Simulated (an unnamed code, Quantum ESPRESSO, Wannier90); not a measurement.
# straight Li chain, spacing 2.74 Å: Wannier functions and conductance, part 3 of 6

How many channels does the wire offer, and does a small Wannier basis get them right? The wire: straight Li chain, spacing 2.74 Å.

Quantum ESPRESSO 7.5 and Wannier90 3.1.0; plane-wave DFT, PBE, PseudoDojo norm-conserving pseudopotentials; cross-check by the unnamed code with PAW datasets.

So far. Step 2 (SCF with pw.x): The run needed 8 iterations to bring the estimated error under 1e-07 Ry. Step 6 (Wannier functions and transport, with num_wann = 1): The frozen window can't hold more states than there are functions: narrow it or add projections.

## 7. Neighbour list from wannier90 -pp

Level of this step: maximally localised Wannier functions and ballistic conductance; plane-wave DFT, PBE, PseudoDojo norm-conserving pseudopotentials (Wannier90).

The cure tried: more projections, so that every state of the frozen window has its function.

The .win file sets projections and windows: states in the frozen window are kept exactly, the outer window gives room to disentangle.

File wan.win:

```
num_wann = 4
num_bands = 25
num_iter = 200
num_print_cycles = 20
conv_tol = 1e-8
conv_window = 5
guiding_centres = true
dis_num_iter = 1500
dis_conv_tol = 1e-8
dis_win_min = -13.8007
dis_win_max = 17.1993
dis_froz_max = -1.3007
search_shells = 120
fermi_energy = -2.8007

transport = true
transport_mode = bulk
one_dim_axis = z
dist_cutoff = 19.1
dist_cutoff_mode = one_dim
tran_win_min = -4.0
tran_win_max = 2.0
tran_energy_step = 0.02

bands_plot = true
bands_num_points = 96
begin kpoint_path
G 0.0 0.0 0.0 Z 0.0 0.0 0.5
end kpoint_path

begin projections
Li:s;p
end projections

begin unit_cell_cart
ang
  8.0000000000 0.0000000000 0.0000000000
  0.0000000000 8.0000000000 0.0000000000
  0.0000000000 0.0000000000 2.7435000000
end unit_cell_cart

begin atoms_frac
  Li 0.0000000000 0.0000000000 0.0000000000
end atoms_frac

mp_grid = 1 1 14
begin kpoints
  0.0 0.0 0.0000000000
  0.0 0.0 0.0714285714
  0.0 0.0 0.1428571429
  0.0 0.0 0.2142857143
  0.0 0.0 0.2857142857
  0.0 0.0 0.3571428571
  0.0 0.0 0.4285714286
  0.0 0.0 0.5000000000
  0.0 0.0 0.5714285714
  0.0 0.0 0.6428571429
  0.0 0.0 0.7142857143
  0.0 0.0 0.7857142857
  0.0 0.0 0.8571428571
  0.0 0.0 0.9285714286
end kpoints
```

On the command line:

```sh
$ OMP_NUM_THREADS=1 wannier90.x -pp wan > wan.pp.log
```

The program printed:

```text
[banner, memory and clock lines left out]
+---------------------------------------------------+
             |                                                   |
             |                   WANNIER90                       |
             |                                                   |
             +---------------------------------------------------+
             |                                                   |
             |        Welcome to the Maximally-Localized         |
             |        Generalized Wannier Functions code         |
             |                             |
             |                                                   |
             |                                                   |
             |  Wannier90 Developer Group:                       |
             |    Giovanni Pizzi    (EPFL)                       |
             |    Valerio Vitale    (Cambridge)                  |
             |    David Vanderbilt  (Rutgers University)         |
             |    Nicola Marzari    (EPFL)                       |
             |    Ivo Souza         (Universidad del Pais Vasco) |
             |    Arash A. Mostofi  (Imperial College London)    |
             |    Jonathan R. Yates (University of Oxford)       |
             |                                                   |
             |  For the full list of Wannier90 3.x authors,      |
             |  please check the code documentation and the      |
             |  README on the GitHub page of the code            |
             |                                                   |
             |                                                   |
             |                                                   |
             |  [ref] "Wannier90 as a community code:            |
             |        new features and applications",            |
             |        165902 (2020).                             |
             |            |
             |                                                   |
             |  in any publications arising from the use of      |
             |                                                   |
             |  [ref] "Maximally Localized Generalised Wannier   |
             |         Functions for Composite Energy Bands"     |
             |         N. Marzari and D. Vanderbilt              |
             |         Phys. Rev. B 56 12847 (1997)              |
             |                                                   |
             |  [ref] "Maximally Localized Wannier Functions     |
             |         for Entangled Energy Bands"               |
             |         I. Souza, N. Marzari and D. Vanderbilt    |
             |         Phys. Rev. B 65 035109 (2001)             |
             |                                                   |
             |                                                   |
             | Copyright (c) 1996-2020                           |
             |        The Wannier90 Developer Group and          |
             |        individual contributors                    |
             |                                                   |
             |      Release: 3.1.0        5th March    2020      |
             |                                                   |
             | This program is free software; you can            |
             | redistribute it and/or modify it under the terms  |
             | of the GNU General Public License as published by |
             | the Free Software Foundation; either version 2 of |
             | the License, or (at your option) any later version|
             |                                                   |
             | This program is distributed in the hope that it   |
             | will be useful, but WITHOUT ANY WARRANTY; without |
             | even the implied warranty of MERCHANTABILITY or   |
             | FITNESS FOR A PARTICULAR PURPOSE. See the GNU     |
             | General Public License for more details.          |
             |                                                   |
             | You should have received a copy of the GNU General|
             | Public License along with this program; if not,   |
             | write to the Free Software Foundation, Inc.,      |
             | 675 Mass Ave, Cambridge, MA 02139, USA.           |
             |                                                   |
             +---------------------------------------------------+
             +---------------------------------------------------+

 ******************************************************************************
 * -> Using CODATA 2006 constant values                                       *
 *    (                      *
 * -> Using Bohr value from CODATA                                            *
 ******************************************************************************

 Running in serial (with parallel executable)

                                    ------
                                    SYSTEM
                                    ------

                              Lattice Vectors (Ang)
                    a_1     8.000000   0.000000   0.000000
                    a_2     0.000000   8.000000   0.000000
                    a_3     0.000000   0.000000   2.743500

                   Unit Cell Volume:     175.58400  (Ang^3)

                        Reciprocal-Space Vectors (Ang^-1)
                    b_1     0.785398   0.000000   0.000000
                    b_2     0.000000   0.785398   0.000000
                    b_3     0.000000   0.000000   2.290208

 *----------------------------------------------------------------------------*
 |   Site       Fractional Coordinate          Cartesian Coordinate (Ang)     |
 +----------------------------------------------------------------------------+
 | Li   1   0.00000   0.00000   0.00000   |    0.00000   0.00000   0.00000    |
 *----------------------------------------------------------------------------*
                                ------------
                                K-POINT GRID
                                ------------

             Grid size =  1 x  1 x 14      Total points =   14

 *---------------------------------- MAIN ------------------------------------*
 |  Number of Wannier Functions               :                 4             |
 |  Number of Objective Wannier Functions     :                 4             |
 |  Number of input Bloch states              :                25             |
 |  Output verbosity (1=low, 5=high)          :                 1             |
[...]
|  Write on-site energies <0n|H|0n> to file  :                 F             |
 |  Use guiding centre to control phases      :                 T             |
 |  Use phases for initial projections        :                 F             |
 |  Iterations before starting guiding centres:                 0             |
 |  Iterations between using guiding centres  :                 1             |
 *----------------------------------------------------------------------------*
 *------------------------------- DISENTANGLE --------------------------------*
 |  Using band disentanglement                :                 T             |
 |  Total number of iterations                :              1500             |
 |  Mixing ratio                              :             0.500             |
 |  Convergence tolerence                     :         1.000E-08             |
 |  Convergence window                        :                 3             |
 *----------------------------------------------------------------------------*
 *-------------------------------- PLOTTING ----------------------------------*
 |  Plotting interpolated bandstructure       :                 T             |
 |   Number of K-path sections                :                 1             |
 |   Divisions along first K-path section     :                96             |
 |   Output format                            :           gnuplot             |
 |   Output mode                              :               s-k             |
 *----------------------------------------------------------------------------*
 |   K-space path sections:                                                   |
 |    From: G       0.000  0.000  0.000     To: Z       0.000  0.000  0.500   |
 *----------------------------------------------------------------------------*
 *------------------------------- TRANSPORT ----------------------------------*
 |  Transport mode                            :              bulk             |
 |   Hamiltonian from external files          :                 F             |
 |   System extended in                       :                 z             |
 |   Centre of the unit cell to which WF are translated (fract. coords):      |
 |                                       0.000000,    0.000000,    0.000000   |
 |  Fermi energy (eV)                         :            -2.801             |
 *----------------------------------------------------------------------------*

 *---------------------------------- K-MESH ----------------------------------*
 +----------------------------------------------------------------------------+
 |                    Distance to Nearest-Neighbour Shells                    |
 |                    ------------------------------------                    |
 |          Shell             Distance (Ang^-1)          Multiplicity         |
 |          -----             -----------------          ------------         |
 |             1                   0.163586                      2            |
 |             2                   0.327173                      2            |
 |             3                   0.490759                      2            |
 |             4                   0.654345                      2            |
 |             5                   0.785398                      4            |
 |             6                   0.802254                      8            |
 |             7                   0.817931                      2            |
 |             8                   0.850819                      8            |
 |             9                   0.926118                      8            |
 |            10                   0.981518                      2            |
 |            11                   1.022261                      8            |
 |            12                   1.110721                      4            |
 |            13                   1.122703                      8            |
 |            14                   1.133959                      8            |
 |            15                   1.145104                      2            |
 |            16                   1.157904                      8            |
[...]
|           113                   2.850631                     16            |
 |           114                   2.858814                      8            |
 |           115                   2.868397                      8            |
 |           116                   2.874004                     16            |
 |           117                   2.886053                     16            |
 |           118                   2.887231                     16            |
 |           119                   2.889745                      8            |
 |           120                   2.906410                     16            |
 +----------------------------------------------------------------------------+
 | The b-vectors are chosen automatically                                     |
 | The following shells are used:   1,  5                                     |
 +----------------------------------------------------------------------------+
 |                        Shell   # Nearest-Neighbours                        |
 |                        -----   --------------------                        |
 |                          1               2                                 |
 |                          5               4                                 |
 +----------------------------------------------------------------------------+
 | Completeness relation is fully satisfied [Eq. (B1), PRB 56, 12847 (1997)]  |
 +----------------------------------------------------------------------------+
 |                  b_k Vectors (Ang^-1) and Weights (Ang^2)                  |
 |                  ----------------------------------------                  |
 |            No.         b_k(x)      b_k(y)      b_k(z)        w_b           |
 |            ---        --------------------------------     --------        |
 |             1         0.000000    0.000000    0.163586    18.684276        |
 |             2         0.000000    0.000000   -0.163586    18.684276        |
 |             3         0.785398    0.000000    0.000000     0.810569        |
 |             4         0.000000    0.785398    0.000000     0.810569        |
 |             5         0.000000   -0.785398    0.000000     0.810569        |
 |             6        -0.785398    0.000000    0.000000     0.810569        |
 +----------------------------------------------------------------------------+
 |                           b_k Directions (Ang^-1)                          |
 |                           -----------------------                          |
 |            No.           x           y           z                         |
 |            ---        --------------------------------                     |
 |             1         0.000000    0.000000    0.163586                     |
 |             2         0.785398    0.000000    0.000000                     |
 |             3         0.000000    0.785398    0.000000                     |
 +----------------------------------------------------------------------------+

 *============================================================================*

 Starting a new Wannier90 calculation ...

 Exiting... wan.nnkp written.
```

## 8. Overlaps and projections

pw2wannier90.x computes the overlaps between neighbouring k-points and the projections.

File wan.p2w.in:

```
&inputpp
  prefix = 'nscf'
  outdir = './out'
  seedname = 'wan'
  write_mmn = .true.
  write_amn = .true.
  write_unk = .false.
/
```

On the command line:

```sh
$ OMP_NUM_THREADS=1 mpirun -n 4 pw2wannier90.x -in wan.p2w.in > wan.p2w.out
```

The program printed:

```text
[banner, memory and clock lines left out]
Program PW2WANNIER v.7.5 starts
[citation notice left out]

[...]
Reading nscf_save data

     ./out/nscf.save/

     IMPORTANT: XC functional enforced from input :
     Exchange-correlation= PBE
                           (   1   4   3   4   0   0   0)
     Any further DFT definition will be discarded
     Please, verify this is what you really want

     Reading collected, re-writing distributed wavefunctions

      Spin CASE ( default = unpolarized )

  Wannier mode is: standalone

  -----------------
  *** Reading nnkp
  -----------------

  Checking info from wannier.nnkp file

  - Real lattice is ok
  - Reciprocal lattice is ok
  - K-points are ok
  - Number of wannier functions is ok (  4)
  - All guiding functions are given

  Projections:
    0.000000    0.000000    0.000000  0  1  1    1.000000
    0.000000    0.000000    0.000000  1  1  1    1.000000
    0.000000    0.000000    0.000000  1  2  1    1.000000
    0.000000    0.000000    0.000000  1  3  1    1.000000

  Reading data about k-point neighbours

  All neighbours are found

  Opening pp-files

  *** Compute  A projections

  Number of local k points =       14
       1       2       3       4       5       6       7       8       9      10
      11      12      13      14
  AMN calculated

  ---------------
  *** Compute  M
  ---------------

  Number of local k points =       14
       1       2       3       4       5       6       7       8       9      10
      11      12      13      14
  MMN calculated

  *** Orbital terms are not computed

  *** SHC terms are not computed

  ----------------
  *** Write bands
  ----------------

  *** Plot info is not printed

  *** Parity info is not printed

  ------------
  *** Stop pp
  ------------

     Internal routines:
```

[end of part 3 of 6]

[Logs are printed without paths, hosts, clocks, repeated set-up lines and the standing remarks that a program may print on its own settings, such as how far it seeks lower states.]

[Hosts, paths, dates, database ids (printed as entryN), source tags and the programs' standing remarks are cut or masked in the printed files.]

[Maps of the electrostatic potential energy from the unnamed code leave out the sawtooth potential of an applied field or a dipole correction, so their vacuum need not be flat; planar profiles and work functions include it.]
